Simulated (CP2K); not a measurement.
# Near-edge X-ray absorption of fluoroethylene carbonate by TDDFT

Aim: the absorption lines of gas-phase fluoroethylene carbonate (C K edge), atom by atom, and how they depend on functional, basis and the core-level correction.

Calculated with CP2K 2026.2; linear-response TDDFT with core-valence separation, all-electron GAPW.

### 1. Starting point

Bond lengths: F1–C2 1.356 Å, C2–C3 1.493 Å, C3–O4 1.417 Å, O4–C5 1.367 Å, C5–O6 1.219 Å, C2–O7 1.404 Å, C5–O7 1.363 Å, C2–H8 1.093 Å, C3–H9 1.093 Å, C3–H10 1.095 Å. Angles: F1–C2–C3 110.4°, F1–C2–O7 107.5°, F1–C2–H8 108.9°, C3–C2–O7 104.1°, C3–C2–H8 113.6°, O7–C2–H8 112.2°, C2–C3–O4 102.7°, C2–C3–H9 112.8°, C2–C3–H10 112.6°, O4–C3–H9 110.3°, O4–C3–H10 108.1°, H9–C3–H10 109.9°, C3–O4–C5 106.6°, O4–C5–O6 124.1°.

### 2. Geometry

The start structure is a rough guess, built from the bonding pattern.

The input, run.inp:

```
&GLOBAL
  PROJECT mol
  RUN_TYPE GEO_OPT
  PRINT_LEVEL LOW
  PREFERRED_DIAG_LIBRARY SCALAPACK
&END GLOBAL
&MOTION
  &GEO_OPT
    OPTIMIZER BFGS
    MAX_ITER 60
    MAX_FORCE 6.0E-4
    MAX_DR 6.0E-3
    RMS_DR 3.0E-3
  &END GEO_OPT
&END MOTION
&FORCE_EVAL
  &DFT
    BASIS_SET_FILE_NAME BASIS_MOLOPT_UZH
    POTENTIAL_FILE_NAME POTENTIAL_UZH
    CHARGE 0
    &MGRID
      CUTOFF 320
      REL_CUTOFF 40
    &END MGRID
    &SCF
      EPS_SCF 1.0E-6
      MAX_SCF 60
    &END SCF
    &XC
      &XC_FUNCTIONAL PBE
      &END XC_FUNCTIONAL
    &END XC
  &END DFT
  &SUBSYS
    &CELL
      ABC 12 12 12
      PERIODIC XYZ
    &END CELL
    &TOPOLOGY
      &CENTER_COORDINATES
      &END CENTER_COORDINATES
    &END TOPOLOGY
    &COORD
      F    -1.070800    1.175500   -1.040900
      C    -0.561000    0.761300    0.145500
      C    -0.619400   -0.727300    0.245100
      O     0.573000   -1.131200   -0.406000
      C     1.423900   -0.061700   -0.363100
      O     2.596600   -0.108700   -0.692900
      O     0.813400    1.049600    0.137300
      H    -1.086000    1.275200    0.954800
      H    -1.490700   -1.151900   -0.260000
      H    -0.579000   -1.080800    1.280300
    &END COORD
    &KIND F
      BASIS_SET TZV2P-MOLOPT-PBE-GTH-q7
      POTENTIAL GTH-PBE-q7
    &END KIND
    &KIND C
      BASIS_SET TZV2P-MOLOPT-PBE-GTH-q4
      POTENTIAL GTH-PBE-q4
    &END KIND
    &KIND O
      BASIS_SET TZV2P-MOLOPT-PBE-GTH-q6
      POTENTIAL GTH-PBE-q6
    &END KIND
    &KIND H
      BASIS_SET TZV2P-MOLOPT-PBE-GTH-q1
      POTENTIAL GTH-PBE-q1
    &END KIND
  &END SUBSYS
&END FORCE_EVAL
```

The run is started by

```
> OMP_NUM_THREADS=2 cp2k.psmp -i run.inp -o run.out
```

Numbers of over 12 decimals in the logs are rounded to 6 here.

Log:

```text
 [... set-up and first SCF ...]
    16 DIIS/Diag.  0.19E-05    1.1     0.00000079       -91.1608337982 -3.96E-12
  *** SCF run converged in    16 steps ***
  Electronic density on regular grids:        -39.9999998250        0.0000001750
  Core density on regular grids:               39.9999999983       -0.0000000017
  Total charge density on r-space grids:        0.0000001734
  Total charge density g-space grids:           0.0000001734
  Overlap energy of the core charge distribution:               1.27531e-06
[...]
Total charge density on r-space grids:        0.0000016020
  Total charge density g-space grids:           0.0000016020
  Overlap energy of the core charge distribution:               1.49203e-06
  Self energy of the core charge distribution:               -233.192341
  Core Hamiltonian energy:                                     67.601036
  Hartree energy:                                              95.870393
  Exchange-correlation energy:                                -21.446462
  Total energy:                                               -91.167373
 ENERGY| Total FORCE_EVAL ( QS ) energy [hartree]            -91.167373
```

The job ended after 8.4 min (2 threads of Arm Neoverse V1, shared host; peak memory 1 GiB; 14 min of CPU time).

The optimisation converged. Bond lengths (Å): F1–C2 1.403, C2–C3 1.523, C2–O7 1.414, C3–O4 1.446, O4–C5 1.367, C5–O6 1.196, C5–O7 1.403, C–H 1.094 to 1.099.

### 3. C K edge, PBEh(45%), aug-cc-pVDZ

One atom of each bonding pattern is excited: C2 (bonded to C, F, O and H), C3 (bonded to C, O and 2 H) and C5 (bonded to 3 O).

The input, run.inp:

```
&GLOBAL
  PROJECT mol
  RUN_TYPE ENERGY
  PRINT_LEVEL LOW
  PREFERRED_DIAG_LIBRARY SCALAPACK
&END GLOBAL
&FORCE_EVAL
  &DFT
    BASIS_SET_FILE_NAME EMSL_BASIS_SETS
    POTENTIAL_FILE_NAME POTENTIAL
    AUTO_BASIS RI_XAS MEDIUM
    CHARGE 0
    &MGRID
      CUTOFF 300
      REL_CUTOFF 50
      NGRIDS 5
    &END MGRID
    &QS
      METHOD GAPW
    &END QS
    &POISSON
      PERIODIC NONE
      PSOLVER WAVELET
    &END POISSON
    &SCF
      SCF_GUESS ATOMIC
      EPS_SCF 1.0E-07
      MAX_SCF 60
    &END SCF
    &XC
      &XC_FUNCTIONAL
        &HYB_GGA_XC_PBEH
          _BETA 0.45
        &END HYB_GGA_XC_PBEH
      &END XC_FUNCTIONAL
      &HF
        FRACTION 0.45
        &MEMORY
          MAX_MEMORY 3600
        &END MEMORY
      &END HF
    &END XC
    &XAS_TDP
      &DONOR_STATES
        DEFINE_EXCITED BY_INDEX
        ATOM_LIST 2 3 5
        STATE_TYPES 1s 1s 1s
        N_SEARCH 7
        LOCALIZE
      &END DONOR_STATES
      TAMM_DANCOFF T
      N_EXCITED 30
      GRID C 150 200
      &KERNEL
        RI_REGION 3
        &XC_FUNCTIONAL
          &HYB_GGA_XC_PBEH
            _BETA 0.45
          &END HYB_GGA_XC_PBEH
        &END XC_FUNCTIONAL
        &EXACT_EXCHANGE
          FRACTION 0.45
        &END EXACT_EXCHANGE
      &END KERNEL
    &END XAS_TDP
    &LOCALIZE
    &END LOCALIZE
  &END DFT
  &SUBSYS
    &CELL
      ABC 13 13 13
      PERIODIC NONE
    &END CELL
    &TOPOLOGY
      &CENTER_COORDINATES
      &END CENTER_COORDINATES
    &END TOPOLOGY
    &COORD
      F    -1.136066    1.174984   -1.060594
      C    -0.581248    0.762982    0.160665
      C    -0.624768   -0.756849    0.243516
      O     0.636653   -1.141284   -0.348794
      C     1.472815   -0.060477   -0.344932
      O     2.613026   -0.066870   -0.706824
      O     0.800206    1.063495    0.158791
      H    -1.075339    1.322414    0.962362
      H    -1.441964   -1.183612   -0.346168
      H    -0.663317   -1.114784    1.281977
    &END COORD
    &KIND F
      BASIS_SET aug-cc-pVDZ
      POTENTIAL ALL
    &END KIND
    &KIND C
      BASIS_SET aug-cc-pVDZ
      POTENTIAL ALL
    &END KIND
    &KIND O
      BASIS_SET aug-cc-pVDZ
      POTENTIAL ALL
    &END KIND
    &KIND H
      BASIS_SET aug-cc-pVDZ
      POTENTIAL ALL
    &END KIND
  &END SUBSYS
&END FORCE_EVAL
```

Log:

```text
[banner, memory and clock lines left out]
 [... set-up lines ...]
 [... banner ...]
 TOTAL NUMBERS AND MAXIMUM NUMBERS
  Total number of            - Atomic kinds:                                   4
                             - Atoms:                                         10
                             - Shell sets:                                    71
                             - Shells:                                        78
                             - Primitive Cartesian functions:                140
                             - Cartesian basis functions:                    202
                             - Spherical basis functions:                    188
  Maximum angular momentum of the orbital basis functions:                     2
 SCF PARAMETERS         Density guess:                                    ATOMIC
                        max_scf:                                              60
                        max_scf_history:                                       0
                        max_diis:                                              4
                        eps_scf:                                        1.00E-07
                        eps_scf_history:                                0.00E+00
                        eps_diis:                                       1.00E-01
                        eps_eigval:                                     1.00E-05
                        level_shift [a.u.]:                             0.000000
                        Mixing method:                           DIRECT_P_MIXING
                        No outer SCF
 Extrapolation method: initial_guess
 Number of electrons:                                                         54
 Number of occupied orbitals:                                                 27
 Number of molecular orbitals:                                                27
 Number of orbital functions:                                                188
 Number of independent orbital functions:                                    188
 SCF WAVEFUNCTION OPTIMIZATION
  Step     Update method      Time    Convergence         Total energy    Change
     1 P_Mix/Diag. 0.40E+00   16.6     0.40877601      -442.9650573088 -4.43E+02
     2 P_Mix/Diag. 0.40E+00    3.0     0.24756474      -442.0697188226  8.95E-01
     3 P_Mix/Diag. 0.40E+00    3.0     0.15740471      -441.6651313276  4.05E-01
     4 P_Mix/Diag. 0.40E+00    3.0     0.09928132      -441.4724095817  1.93E-01
     5 DIIS/Diag.  0.80E-02    3.1     0.06981005      -441.3753395361  9.71E-02
     6 DIIS/Diag.  0.39E-02    3.0     0.00268928      -441.2572921675  1.18E-01
     7 DIIS/Diag.  0.18E-02    3.1     0.00109023      -441.2573274974 -3.53E-05
     8 DIIS/Diag.  0.20E-02    3.1     0.00133555      -441.2573309347 -3.44E-06
     9 DIIS/Diag.  0.55E-03    3.1     0.00020468      -441.2573365423 -5.61E-06
    10 DIIS/Diag.  0.23E-03    3.0     0.00012559      -441.2573367287 -1.86E-07
    11 DIIS/Diag.  0.13E-03    3.0     0.00004814      -441.2573367610 -3.23E-08
    12 DIIS/Diag.  0.53E-04    3.1     0.00002420      -441.2573367665 -5.51E-09
    13 DIIS/Diag.  0.12E-04    3.1     0.00000609      -441.2573367681 -1.61E-09
    14 DIIS/Diag.  0.45E-05    3.1     0.00000183      -441.2573367682 -1.03E-10
    15 DIIS/Diag.  0.22E-05    3.1     0.00000099      -441.2573367683 -1.13E-11
    16 DIIS/Diag.  0.16E-05    3.1     0.00000050      -441.2573367683 -2.27E-12
    17 DIIS/Diag.  0.48E-06    3.1     0.00000020      -441.2573367683 -1.48E-12
    18 DIIS/Diag.  0.23E-06    3.1     0.00000010      -441.2573367683  1.71E-13
  *** SCF run converged in    18 steps ***
  Electronic density on regular grids:        -39.8113636638       14.1886363362
  Core density on regular grids:               54.0000000000        0.0000000000
  Hard and soft densities (Lebedev):         -224.8220664706     -210.6334305883
  Total Rho_soft + Rho1_hard - Rho1_soft      -53.9999995460
  Total charge density (r-space):               0.0000004540
  Total Rho_soft + Rho0_soft (g-space):         0.0000002737
  Overlap energy of the core charge distribution:               5.03701e-06
  Self energy of the core charge distribution:               -414.863412
  Core Hamiltonian energy:                                    -44.913288
  Hartree energy:                                             120.598556
  Exchange-correlation energy:                                -12.270512
  Hartree-Fock Exchange energy:                               -23.090821
  GAPW| Exc from hard and soft atomic rho1:                   -17.781930
  GAPW| local Eh = 1 center integrals:                        -48.935935
  Total energy:                                              -441.257337
  !===========================================================================!
  !                              XAS TDP                                      !
  !    Starting TDDFPT driven X-rays absorption spectroscopy calculations     !
  !===========================================================================!
  # Create and initialize the XAS_TDP environment
 LOCALIZE| The spread relative to a set of orbitals is computed
 LOCALIZE| Orbitals to be localized: Those with index between          1 and        7
 LOCALIZE| Spread defined by the Berry phase operator
 LOCALIZE| Optimal unitary transformation generated by Jacobi algorithm
  XAS_TDP| Reference calculation: Restricted Closed-Shell Kohn-Sham
  XAS_TDP| Tamm-Dancoff Approximation (TDA): On
  XAS_TDP| Transition Dipole Representation: VELOCITY
  XAS_TDP| EPS_PGF_XAS: 1.0E-05 (= EPS_PGF_ORB)
  XAS_TDP| EPS_FILTER: 1.0E-10
  XAS_TDP| Radial Grid(s) Info: Kind,  na,  nr
                                   C, 150, 200
  XAS_TDP| RI Region's Radius:  3.00 Ang
  XAS_TDP| XC Kernel Functional(s) used for the kernel:
 [... set-up lines ...]
  XAS_TDP| Exact Exchange Kernel: Yes
  EXACT_EXCHANGE| Scale: 0.450
  EXACT_EXCHANGE| Potential : Coulomb
  EXACT_EXCHANGE| EPS_SCREENING: 1.0E-08
  XAS_TDP| Overlap matrix occupation:  1.00
  # Localizing core orbitals for better identification
    Spread Functional     sum_in -w_i ln(|z_in|^2)    sum_in w_i(1-|z_in|^2)
                          sum_in w_i(1-|z_in|^2)/n
    Initial Spread (Berry) :                 0.4977320213        0.4973026960
                                             0.0710432423
    Localization by iterative Jacobi rotation
    Localization  for spin   1 converged in      2 iterations
    Spread Functional     sum_in -w_i ln(|z_in|^2)    sum_in w_i(1-|z_in|^2)
                          sum_in w_i(1-|z_in|^2)/n
    Total Spread (Berry) :                   0.4973357330        0.4969069608
                                             0.0709867087
  # Diagonalize localized MOs wrt the KS matrix in the subspace of each excited
    atom for better donor state identification.
  # Assign the relevant subset of the    7  lowest energy MOs to excited atoms
                    Associated    Associated        Distance to   MO spread (Ang^2)
  Spin  MO index    atom index     atom kind    MO center (Ang)   -w_i ln(|z_ij|^2)
     1         5             5             C          3.309E-05           2.754E-02
     1         6             2             C          1.330E-04           2.753E-02
     1         7             3             C          9.923E-05           2.755E-02
  # Integrating the xc kernel on the atomic grids ...
      Excited atom, natoms in RI_REGION:
                 2                    9
                 3                    9
                 5                    8
  # Computing the RI 3-center Coulomb integrals ...
  # Computing the RI 3-center Exchange integrals for batch    1(/   2) of 2 atoms of kind: C
  # Start of calculations for donor state of type 1s for atom   3 of kind C
    The following localized MO(s) have been associated with the donor state(s)
    based on the overlap with the components of a minimal STO basis:
                                             Spin   MO index     overlap(sum)
                                                1          7          0.99364
    The next best overlap for spin 1 is 0.00000 for MO with index    1
    Mulliken population analysis retricted to the associated MO(s) yields:
                                                  Spin  MO index     charge
                                                     1         7      0.994
    Calculations done:
    First singlet XAS excitation energy (eV):                285.168857
  # Start of calculations for donor state of type 1s for atom   5 of kind C
    The following localized MO(s) have been associated with the donor state(s)
    based on the overlap with the components of a minimal STO basis:
                                             Spin   MO index     overlap(sum)
                                                1          5          1.00399
    The next best overlap for spin 1 is 0.00000 for MO with index    1
    Mulliken population analysis retricted to the associated MO(s) yields:
                                                  Spin  MO index     charge
                                                     1         5      1.005
    Calculations done:
    First singlet XAS excitation energy (eV):                285.169365
  # Computing the RI 3-center Exchange integrals for batch    2(/   2) of 1 atoms of kind: C
  # Start of calculations for donor state of type 1s for atom   2 of kind C
    The following localized MO(s) have been associated with the donor state(s)
    based on the overlap with the components of a minimal STO basis:
                                             Spin   MO index     overlap(sum)
                                                1          6          0.99378
    The next best overlap for spin 1 is 0.00000 for MO with index    1
    Mulliken population analysis retricted to the associated MO(s) yields:
                                                  Spin  MO index     charge
                                                     1         6      0.994
    Calculations done:
    First singlet XAS excitation energy (eV):                287.105782
  !===========================================================================!
  !     End of TDDFPT driven X-rays absorption spectroscopy calculations      !
  !===========================================================================!
 ENERGY| Total FORCE_EVAL ( QS ) energy [hartree]           -441.257337
```

The job ended after 85 s (2 threads; peak memory 1.9 GiB; 2.5 min of CPU time).

188 basis functions. The leading line of an atom is its first one with 35 % of the strongest within 2.5 eV of its lowest line over the strength cut. The first lines with a strength over 0.0015, states within 0.01 eV together:

```csv
atom,energy (eV),states,"strength, one atom"
"C2 (bonded to C, F, O and H)",287.11,1,0.0681
,287.73,1,0.0422
,288.36,1,0.0183
,289.25,1,0.0056
,289.50,1,0.0024
,289.81,1,0.0036
,290.36,1,0.0104
"C3 (bonded to C, O and 2 H)",285.17,1,0.0465
,286.06,1,0.0141
,286.63,1,0.0272
,287.19,1,0.0042
,287.78,1,0.0039
,288.16,1,0.0094
,288.65,1,0.0111
C5 (bonded to 3 O),285.17,1,0.0830
,289.29,1,0.0044
,290.75,1,0.0335
,290.77,1,0.0079
,290.93,1,0.0057
,291.32,1,0.0094
,291.67,1,0.0083
```

On this uncorrected scale the thresholds (GW2X ionisation energy less its shift, from the run below) lie at C2 290.8, C3 288.8 and C5 291.6 eV; lines above them are discretised continuum.

Broadened with Gaussians of full width 0.5 eV, alike atoms added (oscillator strength per eV; rows of zeros left out):

| E (eV) | sum | C2 | C3 | C5 |
| --- | --- | --- | --- | --- |
| 284.50 | 0.002 | 0.000 | 0.001 | 0.001 |
| 284.75 | 0.035 | 0.000 | 0.013 | 0.023 |
| 285.00 | 0.177 | 0.000 | 0.063 | 0.113 |
| 285.25 | 0.225 | 0.000 | 0.081 | 0.144 |
| 285.50 | 0.074 | 0.000 | 0.027 | 0.047 |
| 285.75 | 0.015 | 0.000 | 0.012 | 0.004 |
| 286.00 | 0.026 | 0.000 | 0.026 | 0.000 |
| 286.25 | 0.028 | 0.000 | 0.028 | 0.000 |
| 286.50 | 0.048 | 0.002 | 0.045 | 0.000 |
| 286.75 | 0.076 | 0.032 | 0.044 | 0.000 |
| 287.00 | 0.129 | 0.113 | 0.017 | 0.000 |
| 287.25 | 0.117 | 0.108 | 0.009 | 0.000 |
| 287.50 | 0.076 | 0.068 | 0.008 | 0.000 |
| 287.75 | 0.092 | 0.080 | 0.012 | 0.000 |
| 288.00 | 0.061 | 0.043 | 0.018 | 0.000 |
| 288.25 | 0.054 | 0.034 | 0.020 | 0.000 |
| 288.50 | 0.050 | 0.028 | 0.023 | 0.000 |
| 288.75 | 0.042 | 0.007 | 0.034 | 0.000 |
| 289.00 | 0.050 | 0.006 | 0.041 | 0.003 |
| 289.25 | 0.056 | 0.013 | 0.035 | 0.008 |
| 289.50 | 0.044 | 0.012 | 0.027 | 0.005 |
| 289.75 | 0.028 | 0.010 | 0.016 | 0.001 |
| 290.00 | 0.032 | 0.019 | 0.011 | 0.002 |
| 290.25 | 0.073 | 0.057 | 0.010 | 0.006 |
| 290.50 | 0.102 | 0.055 | 0.007 | 0.040 |
| 290.75 | 0.113 | 0.018 | 0.010 | 0.085 |
| 291.00 | 0.078 | 0.012 | 0.010 | 0.056 |
| 291.25 | 0.062 | 0.023 | 0.010 | 0.029 |
| 291.50 | 0.080 | 0.025 | 0.013 | 0.041 |
| 291.75 | 0.084 | 0.011 | 0.011 | 0.062 |
| 292.00 | 0.053 | 0.002 | 0.013 | 0.038 |
| 292.25 | 0.019 | 0.002 | 0.009 | 0.009 |
| 292.50 | 0.013 | 0.005 | 0.006 | 0.003 |
| 292.75 | 0.030 | 0.017 | 0.010 | 0.003 |
| 293.00 | 0.046 | 0.031 | 0.012 | 0.004 |
| 293.25 | 0.041 | 0.019 | 0.013 | 0.009 |
| 293.50 | 0.038 | 0.009 | 0.015 | 0.014 |
| 293.75 | 0.046 | 0.011 | 0.022 | 0.014 |
| 294.00 | 0.051 | 0.016 | 0.028 | 0.008 |

(Part 1 of 3 ends here.)

[Banner, clock and machine lines of the logs are left out without a mark of their own.]

[Logs are printed without paths, hosts, clocks, repeated set-up lines and the standing remarks that a program may print on its own settings, such as how far it seeks lower states.]

[Hosts, paths, dates, database ids (printed as entryN), source tags and the programs' standing remarks are cut or masked in the printed files.]
